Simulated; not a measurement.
# Ru(0001) + 1 layer Ir(111) / 4.0 Å vacuum / Ru(0001) under bias

Aim: the current through Ru(0001) + 1 layer Ir(111) / 4.0 Å vacuum / Ru(0001) against voltage, with the density solved under bias.

Main program and level: unnamed code; plane-wave DFT, PBE, PAW files; density and current solved under bias between two reservoirs (Landauer), atoms on ideal sites; PAW set soft_1.

**1. Starting point**

The cell holds 25 atoms: 24 Ru and 1 Ir. Its edges and angles: a = 2.706 Å, b = 2.706 Å, c = 67.287 Å, α = 90.0°, β = 90.0°, γ = 120.0°. It derives from Ru and Ir. Regions: left lead, 13 atoms (12 Ru and 1 Ir); right lead, 12 atoms (12 Ru). Vacuum lies along c.

**2. Current against voltage**

The density is solved on a 8×8 mesh with one point along the slab's normal, since vacuum closes the cell; the transmission takes a finer 24×24 mesh, because tunnelling weighs small parts of the zone. The current is taken at 300 K, and the energy step of 0.036 eV resolves that Fermi function; the density is filled with the wider smearing of 0.1 eV, which the coarser mesh needs. The outer part of each lead acts as a reservoir. Both signs of the bias are run because the two electrodes differ.

Input file input.yaml:

```yaml
crystal:
  lattice:
    - [2.7058, 0.0, 0.0]
    - [-1.3529, 2.3432915376, 0.0]
    - [0.0, 0.0, 67.2871537296]
  atoms:
    - { symbol: Ru, position: [0.3333333333, 0.6666666667, 0.1040317447] }
    - { symbol: Ru, position: [0.6666666667, 0.3333333333, 0.1358498538] }
    - { symbol: Ru, position: [0.3333333333, 0.6666666667, 0.167667963] }
    - { symbol: Ru, position: [0.6666666667, 0.3333333333, 0.1994860721] }
    - { symbol: Ru, position: [0.3333333333, 0.6666666667, 0.2313041812] }
    - { symbol: Ru, position: [0.6666666667, 0.3333333333, 0.2631222903] }
    - { symbol: Ru, position: [0.3333333333, 0.6666666667, 0.2949403995] }
    - { symbol: Ru, position: [0.6666666667, 0.3333333333, 0.3267585086] }
    - { symbol: Ru, position: [0.3333333333, 0.6666666667, 0.3585766177] }
    - { symbol: Ru, position: [0.6666666667, 0.3333333333, 0.3903947268] }
    - { symbol: Ru, position: [0.3333333333, 0.6666666667, 0.422212836] }
    - { symbol: Ru, position: [0.6666666667, 0.3333333333, 0.4540309451] }
    - { symbol: Ir, position: [0.0, 0.0, 0.4865223436] }
    - { symbol: Ru, position: [0.3333333333, 0.6666666667, 0.5459690549] }
    - { symbol: Ru, position: [0.6666666667, 0.3333333333, 0.577787164] }
    - { symbol: Ru, position: [0.3333333333, 0.6666666667, 0.6096052732] }
    - { symbol: Ru, position: [0.6666666667, 0.3333333333, 0.6414233823] }
    - { symbol: Ru, position: [0.3333333333, 0.6666666667, 0.6732414914] }
    - { symbol: Ru, position: [0.6666666667, 0.3333333333, 0.7050596005] }
    - { symbol: Ru, position: [0.3333333333, 0.6666666667, 0.7368777097] }
    - { symbol: Ru, position: [0.6666666667, 0.3333333333, 0.7686958188] }
    - { symbol: Ru, position: [0.3333333333, 0.6666666667, 0.8005139279] }
    - { symbol: Ru, position: [0.6666666667, 0.3333333333, 0.832332037] }
    - { symbol: Ru, position: [0.3333333333, 0.6666666667, 0.8641501462] }
    - { symbol: Ru, position: [0.6666666667, 0.3333333333, 0.8959682553] }
kpoints:
  mp_grid: { grid: [8, 8, 1] }
hamiltonian:
  xc: pbe
  pseudopotentials: { kind: paw, paw: { folder: soft_1 } }
scf:
  occupations: { method: fermi_dirac, width: 0.1 }
  max_iter: 80
output:
  current_voltage:
    leads: [[5, 7], [18, 20]]
    bias: [0.5, -0.5, 1.0, -1.0]
    kmesh: [24, 24]
    de: 0.036
    electrode_ends: [12, 13]
  write_potential: true
  write_density: true
  volumetric_format: npy
  elf: true
```

Command:

```console
$ dft run input.yaml --threads 4 --pin off --max-ram 15360MiB --backend cpu --events-out ev --progress --plain --runs-dir out
```

Numbers of over 12 decimals in the logs are rounded to 6 here.

Output:

```text
Engine: dft, aarch64-unknown-linux-gnu
Pseudopotentials: kind: paw
Pseudopotential: Ru, paw, valence charge 16, recommended cutoff 420 eV (normal), soft_1/Ru.paw
Pseudopotential: Ir, paw, valence charge 17, recommended cutoff 420 eV (normal), soft_1/Ir.paw
Functional definition: PBE
  parameter kappa = 0.804
  parameter beta = 0.066725
  exchange = pbe_x(kappa = kappa, mu = beta*pi^2/3)
  correlation = pbe_c(beta = beta)
Crystal: 25 atoms, lattice volume = 426.633 Å³
Basis set: ecut = 420 eV, 8415 PW (Γ)
Bands: 241, of which v1, the nominal top of the filled ones, is band 201 counted from 1 (200 counted from 0)
Symmetry: 6 space group operations
Space group: P3m1 (ITA 156), of the structure as read, at distance tolerance 7.5e-5 Å
k-points: 10 of 64 (time reversal used)
Non-local potential: Ru, projectors of the file, l = 0: 3, l = 1: 2, l = 2: 2, l = 3: 1
Non-local potential: Ir, projectors of the file, l = 0: 3, l = 1: 2, l = 2: 2, l = 3: 1
PAW form: soft (Blöchl's): semilocal exchange-correlation on the pseudo side does not see the compensation charge
PAW one-centre angular grid: Ru, 590 points (default); XC on 64 Gauss nodes
PAW one-centre angular grid: Ir, 590 points (default); XC on 64 Gauss nodes
Initial wavefunctions: pseudopotential atomic-orbital guess
Functional: x = pbe(κ = 0.804, μ = 0.219515), c = pbe(β = 0.066725)
SCF iter   1: F=—  HF=-153038.935873 eV  |F-HF|=—  |Δ(HF+E_count)|=         —  Δρ=1.09e-1  dr2=1.20e2  ethr=3.10e-3  ⟨swp⟩=7.0  Hψ=8987  notcnv=0  defer=11
preconditioner: auto → LDOS  [metal: Δε(μ)=0.013 eV  Ē_g=5.316 eV  σ=0.100 eV  W_gap=0.03  n_scr=98 (ndim 8)  ℏωp=25.5 eV  f_vac=0.174  D(μ)=18.60/eV (n_scr^D=162)  β→1.0]
SCF iter   2: F=—  HF=-153040.550537 eV  |F-HF|=—  |Δ(HF+E_count)|=    1.61e0  Δρ=1.13e-1  dr2=1.01e2  ethr=3.10e-3  ⟨swp⟩=3.6  Hψ=6558  notcnv=0  defer=23
SCF iter   3: F=—  HF=-153023.246459 eV  |F-HF|=—  |Δ(HF+E_count)|=    1.73e1  Δρ=7.07e-3  dr2=9.62e-1  ethr=3.10e-3  ⟨swp⟩=2.6  Hψ=5503  notcnv=0  defer=30
SCF iter   4: F=—  HF=-153023.190115 eV  |F-HF|=—  |Δ(HF+E_count)|=   5.63e-2  Δρ=2.12e-3  dr2=4.67e-2  ethr=2.40e-4  ⟨swp⟩=2.0  Hψ=3761  notcnv=0  defer=30
SCF iter   5: F=—  HF=-153023.185844 eV  |F-HF|=—  |Δ(HF+E_count)|=   4.27e-3  Δρ=8.51e-4  dr2=7.94e-3  ethr=1.16e-5  ⟨swp⟩=2.9  Hψ=4288  notcnv=0  defer=30
SCF iter   6: F=—  HF=-153023.185157 eV  |F-HF|=—  |Δ(HF+E_count)|=   6.87e-4  Δρ=3.50e-4  dr2=9.95e-4  ethr=1.98e-6  ⟨swp⟩=2.6  Hψ=3979  notcnv=0  defer=30
SCF iter   7: F=—  HF=-153023.185365 eV  |F-HF|=—  |Δ(HF+E_count)|=   2.08e-4  Δρ=1.30e-4  dr2=3.67e-4  ethr=2.48e-7  ⟨swp⟩=2.2  Hψ=3657  notcnv=0  defer=30
SCF iter   8: F=—  HF=-153023.185397 eV  |F-HF|=—  |Δ(HF+E_count)|=   3.22e-5  Δρ=7.79e-5  dr2=8.87e-5  ethr=9.15e-8  ⟨swp⟩=2.3  Hψ=3497  notcnv=0  defer=30
SCF iter   9: F=—  HF=-153023.185803 eV  |F-HF|=—  |Δ(HF+E_count)|=   4.06e-4  Δρ=2.21e-5  dr2=3.17e-6  ethr=2.21e-8  ⟨swp⟩=3.0  Hψ=4279  notcnv=0  defer=30
SCF iter  10: F=—  HF=-153023.185804 eV  |F-HF|=—  |Δ(HF+E_count)|=   8.58e-7  Δρ=1.05e-5  dr2=8.99e-7  ethr=7.90e-10  ⟨swp⟩=2.9  Hψ=4216  notcnv=0  defer=30
SCF iter  11: F=—  HF=-153023.185805 eV  |F-HF|=—  |Δ(HF+E_count)|=   3.23e-7  Δρ=6.02e-6  dr2=4.25e-7  ethr=2.24e-10  ⟨swp⟩=2.7  Hψ=3563  notcnv=0  defer=30
SCF iter  12: F=-153023.185805 eV  HF=-153023.185805 eV  |F-HF|=4.23e-8  |Δ(HF+E_count)|=   5.70e-8  Δρ=1.79e-6  dr2=5.78e-8  ethr=2.49e-11  ⟨swp⟩=7.1  Hψ=8267  notcnv=0
SCF 1 converged in 12 iterations: F = -153023.185805 eV  dr2 = 5.78e-8
  greatest PAW one-centre occupation: 1.000 electrons in one spin orbital (limit 2), on the Ir atom at site 12 (counted from 0), in its partial waves of l = 0
bias +0 V, iteration  1: dr2 2.64e-1 eV, mean Fermi level 17.6341 eV
bias +0 V, iteration  2: dr2 9.23e-3 eV, mean Fermi level 17.6362 eV
bias +0 V, iteration  3: dr2 1.93e-3 eV, mean Fermi level 17.6365 eV
bias +0 V, iteration  4: dr2 2.50e-4 eV, mean Fermi level 17.6371 eV
bias +0 V, iteration  5: dr2 1.06e-5 eV, mean Fermi level 17.6374 eV
bias +0 V, iteration  6: dr2 9.07e-7 eV, mean Fermi level 17.6374 eV
bias +0 V, iteration  7: dr2 9.07e-8 eV, mean Fermi level 17.6374 eV
bias +0.5 V, iteration  1: dr2 5.38e2 eV, mean Fermi level 17.6600 eV
bias +0.5 V, iteration  2: dr2 1.11e2 eV, mean Fermi level 17.6439 eV
bias +0.5 V, iteration  3: dr2 8.78e-1 eV, mean Fermi level 17.6333 eV
bias +0.5 V, iteration  4: dr2 1.44e-2 eV, mean Fermi level 17.6330 eV
bias +0.5 V, iteration  5: dr2 2.51e-3 eV, mean Fermi level 17.6333 eV
bias +0.5 V, iteration  6: dr2 3.78e-4 eV, mean Fermi level 17.6332 eV
bias +0.5 V, iteration  7: dr2 3.18e-5 eV, mean Fermi level 17.6331 eV
bias +0.5 V, iteration  8: dr2 7.12e-6 eV, mean Fermi level 17.6331 eV
bias +0.5 V, iteration  9: dr2 1.21e-6 eV, mean Fermi level 17.6331 eV
bias +0.5 V, iteration 10: dr2 2.54e-7 eV, mean Fermi level 17.6331 eV
bias +0.5 V, iteration 11: dr2 1.73e-8 eV, mean Fermi level 17.6331 eV
bias -0.5 V, iteration  1: dr2 2.01e0 eV, mean Fermi level 17.6429 eV
bias -0.5 V, iteration  2: dr2 2.30e-1 eV, mean Fermi level 17.6448 eV
bias -0.5 V, iteration  3: dr2 7.74e-3 eV, mean Fermi level 17.6447 eV
bias -0.5 V, iteration  4: dr2 4.79e-4 eV, mean Fermi level 17.6450 eV
bias -0.5 V, iteration  5: dr2 9.09e-5 eV, mean Fermi level 17.6448 eV
bias -0.5 V, iteration  6: dr2 2.44e-6 eV, mean Fermi level 17.6448 eV
[...]
bias -1 V, iteration  3: dr2 3.03e-2 eV, mean Fermi level 17.6676 eV
bias -1 V, iteration  4: dr2 2.69e-3 eV, mean Fermi level 17.6686 eV
bias -1 V, iteration  5: dr2 6.31e-4 eV, mean Fermi level 17.6677 eV
bias -1 V, iteration  6: dr2 1.04e-4 eV, mean Fermi level 17.6678 eV
bias -1 V, iteration  7: dr2 2.42e-5 eV, mean Fermi level 17.6679 eV
bias -1 V, iteration  8: dr2 1.89e-6 eV, mean Fermi level 17.6679 eV
bias -1 V, iteration  9: dr2 2.73e-7 eV, mean Fermi level 17.6679 eV
bias -1 V, iteration 10: dr2 3.84e-8 eV, mean Fermi level 17.6679 eV
transmission: 304 of 2928 steps passed
transmission: 592 of 2928 steps passed
[...]
transmission: 2928 of 2928 steps passed
WARN: The output density's exchange-correlation potential varies sharply where the density is thin. Do not read a vacuum level from v_tot or v_xc, or from such a field of the output density. On a cell that repeats whose density bears no net charge and no dipole along the vacuum's axis use v_es (v_loc + v_h of the components); under efield.dipole_correction with no amplitude use v_es + v_field, which holds any externa [...]
SCF converged after 12 iterations
Free energy (F): -153023.185805 eV
Harris-Foulkes:  -153023.185805 eV  (|F-HF|=4.23e-8)
Internal energy: -153022.462928 eV  (E = F + TS)
E sigma→0 (E₀):  -153022.824366 eV
Entropy (-TS):   -0.722877 eV (-28.915 meV/atom)
Fermi energy:    17.628091 eV
--- Per-component energies (eV) ---
  E_band       = -3713.923244
  E_kinetic    = 11575.067257
  E_local      = -734546.929565  (includes V_loc(G=0)·N_el)
  E_nonlocal   = 10094.960593
  E_hartree    = 360859.642821
  E_xc         = -4305.567886
  E_vxc        = -5409.794181  (∫ρ·V_xc dr)
  E_paw        = -93301.982662  (= ΣΔE_a)
  E_vpaw       = -7146.474897  (= ΣTr[D̂ρ^β])
  E_aug_tail   = 0.015360  (compensation charges beyond the density's cutoff)
  E_ewald      = 296602.331155
  E_smearing   = -0.722877  (= −TS)
  E_closure    = -0.000000  (closes the sum)
  Σ components = -153023.185805   (vs F -153023.185805, Δ=0.00e0)
--- Band table (eV; the first three rows and the last of 10) ---
  k-point 0: bands = [... 197 lower, 16.6196, 16.6196, 16.6267, 16.6267, 16.7899, 16.9397, 16.9397, 16.9618, ... 36 higher]
  k-point 1: bands = [... 197 lower, 16.2110, 16.2166, 16.2616, 16.2897, 16.4661, 16.5186, 16.6320, 16.6347, ... 36 higher]
  k-point 2: bands = [... 197 lower, 16.8555, 16.9114, 16.9358, 17.0116, 17.0190, 17.0708, 17.1453, 17.1769, ... 36 higher]
  k-point 9: bands = [... 197 lower, 18.2799, 18.2996, 18.3036, 18.5468, 18.5492, 18.5730, 18.5842, 18.6163, ... 36 higher]
--- Current–voltage curve ---
  leads      : [5, 7] from 7.00 to 30.55 and [18, 20] from 36.74 to 60.29 Å, reservoirs outside 21.99 and 45.30
  electrodes : end at 32.74 and 36.74 Å
  density    : 445 bands, filled at a thermal energy of 1.000e-1 eV; current at 300 K
  bias (V)   current (A)   every other point   every other energy   edges, levels   drop (V)   electrons moved   misfit (meV)   iterations
        +0      0.0000e0            0.0000e0             0.0000e0        0.0000e0     +0.000            0.00e0           65.9   7
      +0.5     9.3378e-6           9.0323e-6            9.3220e-6       9.3311e-8     +0.374           3.83e-3           44.9   11
      -0.5    -9.1640e-6          -8.8272e-6           -9.1614e-6       7.5424e-9     -0.405          -5.89e-3           69.8   9
        +1     1.5804e-5           1.5904e-5            1.5826e-5       1.5996e-7     +0.805           1.02e-2           57.4   10
        -1    -1.6452e-5          -1.5443e-5           -1.6451e-5       7.7489e-8     -0.754          -6.36e-3          108.1   10
  At 0 V the conductance is 1.9388e-5 S, 3.0578e14 S/m².
```

The job ended after 29 min (4 threads of Arm Neoverse V1, shared host; peak memory 5 GiB; 1.6 h of CPU time).

In the SCF lines HF is the Harris–Foulkes energy and dr2 the Hartree energy of the density residual, in eV; the loop may stop once dr2 is under the threshold and the program's other checks hold. Hψ counts applications of the Hamiltonian.

Numbers from this step:

```
free energy                               : -153023.1858 eV
energy at zero smearing                   : -153022.8244 eV
Fermi energy                              : 17.63 eV
conductance at 0 V                        : 3.06e14 S/m²
conductance at 0 V per cell               : 0.2502 G₀
current at 0.5 V                          : 9.34e-6 A
voltage drop at 0.5 V                     : 0.3744 V
current at -0.5 V                         : -9.16e-6 A
voltage drop at -0.5 V                    : -0.4049 V
current at 1 V                            : 1.58e-5 A
voltage drop at 1 V                       : 0.8052 V
current at -1 V                           : -1.65e-5 A
voltage drop at -1 V                      : -0.7537 V
cell area                                 : 6.340 Å²
I/V at the lowest positive bias, per cell : 0.2410 G₀
```

Cell area 6.340 Å². Table of current through one cell, I by bias:

| bias (V) | current through one cell, I (μA) |
| --- | --- |
| -1.000 | -16.5 |
| -0.500 | -9.16 |
| 0.000 | 0 |
| 0.500 | 9.34 |
| 1.000 | 15.8 |

Curves for up to five of the biases; the window between the two Fermi levels is ±V/2. The transmission per spin, zone mean by energy, zero at the mean Fermi level; read off at these points:

| energy (eV) | 0 V | 0.5 V | -0.5 V | 1 V | -1 V |
| --- | --- | --- | --- | --- | --- |
| -0.792 | - | - | - | 0.165 | 0.149 |
| -0.684 | - | - | - | 0.191 | 0.163 |
| -0.576 | - | - | - | 0.153 | 0.173 |
| -0.468 | - | 0.213 | 0.196 | 0.151 | 0.189 |
| -0.324 | - | 0.199 | 0.213 | 0.209 | 0.196 |
| -0.216 | 0.242 | 0.246 | 0.248 | 0.190 | 0.244 |
| -0.108 | 0.224 | 0.227 | 0.261 | 0.188 | 0.247 |
| 0.000 | 0.263 | 0.224 | 0.239 | 0.212 | 0.248 |
| 0.072 | 0.295 | 0.229 | 0.204 | 0.258 | 0.235 |
| 0.108 | 0.271 | 0.231 | 0.205 | 0.250 | 0.217 |
| 0.180 | 0.261 | 0.281 | 0.214 | 0.203 | 0.214 |
| 0.216 | 0.253 | 0.264 | 0.252 | 0.212 | 0.180 |
| 0.324 | - | 0.254 | 0.262 | 0.165 | 0.190 |
| 0.468 | - | 0.255 | 0.180 | 0.238 | 0.202 |
| 0.576 | - | - | - | 0.209 | 0.173 |
| 0.684 | - | - | - | 0.232 | 0.223 |
| 0.792 | - | - | - | 0.226 | 0.210 |

The open channels of the leads at 0 V, zone mean by energy, zero at the Fermi level:

| energy (eV) | channels left | channels right |
| --- | --- | --- |
| -0.288 | 1.47 | 1.49 |
| -0.252 | 1.47 | 1.47 |
| -0.216 | 1.45 | 1.41 |
| -0.180 | 1.41 | 1.37 |
| -0.144 | 1.37 | 1.37 |
| -0.108 | 1.38 | 1.38 |
| -0.072 | 1.38 | 1.36 |
| -0.036 | 1.41 | 1.41 |
| 0.000 | 1.46 | 1.50 |
| 0.036 | 1.48 | 1.48 |
| 0.072 | 1.46 | 1.44 |
| 0.108 | 1.44 | 1.45 |
| 0.144 | 1.35 | 1.35 |
| 0.180 | 1.30 | 1.30 |
| 0.216 | 1.33 | 1.32 |
| 0.252 | 1.31 | 1.31 |
| 0.288 | 1.26 | 1.24 |

Hartree potential energy less that at 0 V, planar mean against z:

| z (Å) | 0.5 V (eV) | -0.5 V (eV) | 1 V (eV) | -1 V (eV) |
| --- | --- | --- | --- | --- |
| 0.0 | -0.00671 | 0.00605 | -0.00821 | 0.0303 |
| 2.5 | 0.115 | -0.115 | 0.232 | -0.211 |
| 5.0 | 0.228 | -0.227 | 0.458 | -0.434 |
| 7.5 | 0.245 | -0.242 | 0.492 | -0.469 |
| 10.0 | 0.243 | -0.241 | 0.490 | -0.466 |
| 12.5 | 0.237 | -0.235 | 0.480 | -0.454 |
| 15.0 | 0.225 | -0.224 | 0.460 | -0.435 |
| 17.5 | 0.213 | -0.218 | 0.440 | -0.422 |
| 20.0 | 0.197 | -0.210 | 0.417 | -0.404 |
| 22.5 | 0.176 | -0.202 | 0.382 | -0.387 |
| 25.0 | 0.157 | -0.192 | 0.355 | -0.365 |
| 27.5 | 0.153 | -0.179 | 0.329 | -0.341 |
| 30.0 | 0.150 | -0.180 | 0.325 | -0.310 |
| 32.5 | 0.148 | -0.184 | 0.311 | -0.337 |
| 35.0 | 0.00106 | 0.0690 | -0.0627 | 0.0102 |
| 37.5 | -0.152 | 0.199 | -0.347 | 0.316 |
| 40.0 | -0.147 | 0.192 | -0.343 | 0.286 |
| 42.5 | -0.184 | 0.198 | -0.394 | 0.332 |
| 45.0 | -0.204 | 0.203 | -0.429 | 0.369 |
| 47.5 | -0.217 | 0.218 | -0.448 | 0.425 |
| 50.0 | -0.223 | 0.224 | -0.458 | 0.454 |
| 52.5 | -0.237 | 0.239 | -0.479 | 0.494 |
| 55.0 | -0.247 | 0.250 | -0.494 | 0.516 |
| 57.5 | -0.253 | 0.256 | -0.505 | 0.528 |
| 60.0 | -0.254 | 0.257 | -0.506 | 0.528 |
| 62.5 | -0.231 | 0.233 | -0.455 | 0.483 |
| 65.0 | -0.118 | 0.117 | -0.228 | 0.251 |

ELF in the ca plane at fractional y = 0.333, with atoms of Ru within 0.2 Å of it. It is the smooth field of the valence electrons, not physical close to the nuclei.

Ten even steps from '0' (0.08) to '9' (0.60), each cell a mean:
```
33334378853433334479743434443100123333334797
43343599973443343699972444443100134433437999
44443698983444443798972345543100145544437989
43343599973433343699962444443100134433436999
34334367743334334467633434443100123443333676
46533334333346533334334456543100013565333343
46632433343256533443334466642100013675334333
35533334433345433334324455543100012554343343
```
Columns run along c (16.0 Å, from fractional 0.35 to 0.59 of the cell), rows up along a (2.7 Å). Atoms in or near the plane, at fractional coordinates: Ru at (0.39, 0.67), Ru at (0.45, 0.67), Ru at (0.58, 0.67).

Valence density in the ca plane at fractional y = 0.333, with atoms of Ru within 0.2 Å of it. It is the smooth field of the valence electrons, not physical close to the nuclei.

Ten even steps from '0' (0 e/Å³) to '9' (11 e/Å³), each cell a mean:
```
00000023210000000023200000000000000000000232
00000147620000000158610000000000000000002585
00000169830000000279720000000000000000002797
00000147520000000157510000000000000000001575
00000012100000000012100000000000000000000121
01100000000001100000000011100000000011000000
01100000000011100000000011100000000111000000
01000000000001000000000001100000000010000000
```
Columns run along c (16.0 Å, from fractional 0.35 to 0.59 of the cell), rows up along a (2.7 Å). Atoms in or near the plane, at fractional coordinates: Ru at (0.39, 0.67), Ru at (0.45, 0.67), Ru at (0.58, 0.67).

Electrostatic potential energy in the ca plane at fractional y = 0.333, with atoms of Ru within 0.2 Å of it. With pseudopotentials it is smooth inside the atoms' cores, unlike the true potential.

Ten even steps from '0' (-74 eV) to '9' (22 eV), each cell a mean:
```
98899853479998899753479988899999999988997434
99999620148999998510158999999999999999985101
99999610038999998500048999999999999999984000
99999720158999999620158999999999999999985101
88899865579988899865689988899999999888998646
76789988899876789988899876789999998767899888
76689999999875689999999865689999998766899999
87789988899977789988899876789999999777899888
```
Columns run along c (16.0 Å, from fractional 0.35 to 0.59 of the cell; values clipped at the 3rd and 97th percentile), rows up along a (2.7 Å). Atoms in or near the plane, at fractional coordinates: Ru at (0.39, 0.67), Ru at (0.45, 0.67), Ru at (0.58, 0.67).

The biased cycles converged, and the potential of a lead differs from one period to the next by at most 108 meV, more than the few hundredths of an eV wanted.

By hand: at 1 V the transmission averages 0.206 per spin between −V/2 and V/2, so I ≈ G0 T V = 7.748×10⁻⁵ S × 0.206 × 1 V = 1.6e-5 A, against 1.6e-5 A from the program's sum.

**3. Slope of the curve**

This step: plane-wave DFT, PBE, PAW files; density and current solved under bias between two reservoirs (Landauer), differences of the sweep; PAW set soft_1.

dI/dV by differences against bias:

| bias (V) | dI/dV by differences (G0 a cell) |
| --- | --- |
| -0.750 | 0.188 |
| -0.250 | 0.237 |
| 0.250 | 0.241 |
| 0.750 | 0.167 |

Rectification, by row:

| \|V\| (V) | I(+V) / \|I(-V)\| |
| --- | --- |
| 0.5 | 1.019 |
| 1 | 0.9607 |

**4. Outcome**

| Quantity | Value |
| --- | --- |
| conductance at 0 V | 3.1e14 S/m² |
| current density at -1 V | -2.59e14 A/m² |
| current density at -0.5 V | -1.45e14 A/m² |
| current density at 0.5 V | 1.47e14 A/m² |
| current density at 1 V | 2.49e14 A/m² |
| voltage drop at 1 V | 0.805 V |

**Reading.** The junction passes 2.5e14 A/m² at 1 V and has a conductance of 3.1e14 S/m² at 0 V. With 0.25 G0 per surface cell the junction lies between tunnelling and contact. 80.5 % of the bias falls between the cuts in the two leads at 1 V, the rest at the reservoirs. From 0.5 to 1 V in size, I/V changes by a factor of 0.85 on the positive branch (sublinear) and 0.90 on the negative one (near linear). At ±1 V the two directions differ by 4.1 % (3.0 % on the half mesh), too little to show a rectification. The leads' potential fails to repeat by up to 108 meV, more than the few hundredths of an eV wanted. On every other k-point the current differs by up to 6.1 % (at -1 V), a sign, though no proof, that the mesh serves. Spin-orbit coupling is left out, which matters for Ir. Ir(111) is compressed by 0.33 % in plane to fit Ru(0001).

[Logs are printed without paths, hosts, clocks, repeated set-up lines and the standing remarks that a program may print on its own settings, such as how far it seeks lower states.]

[Hosts, paths, dates, database ids (printed as entryN), source tags and the programs' standing remarks are cut or masked in the printed files.]
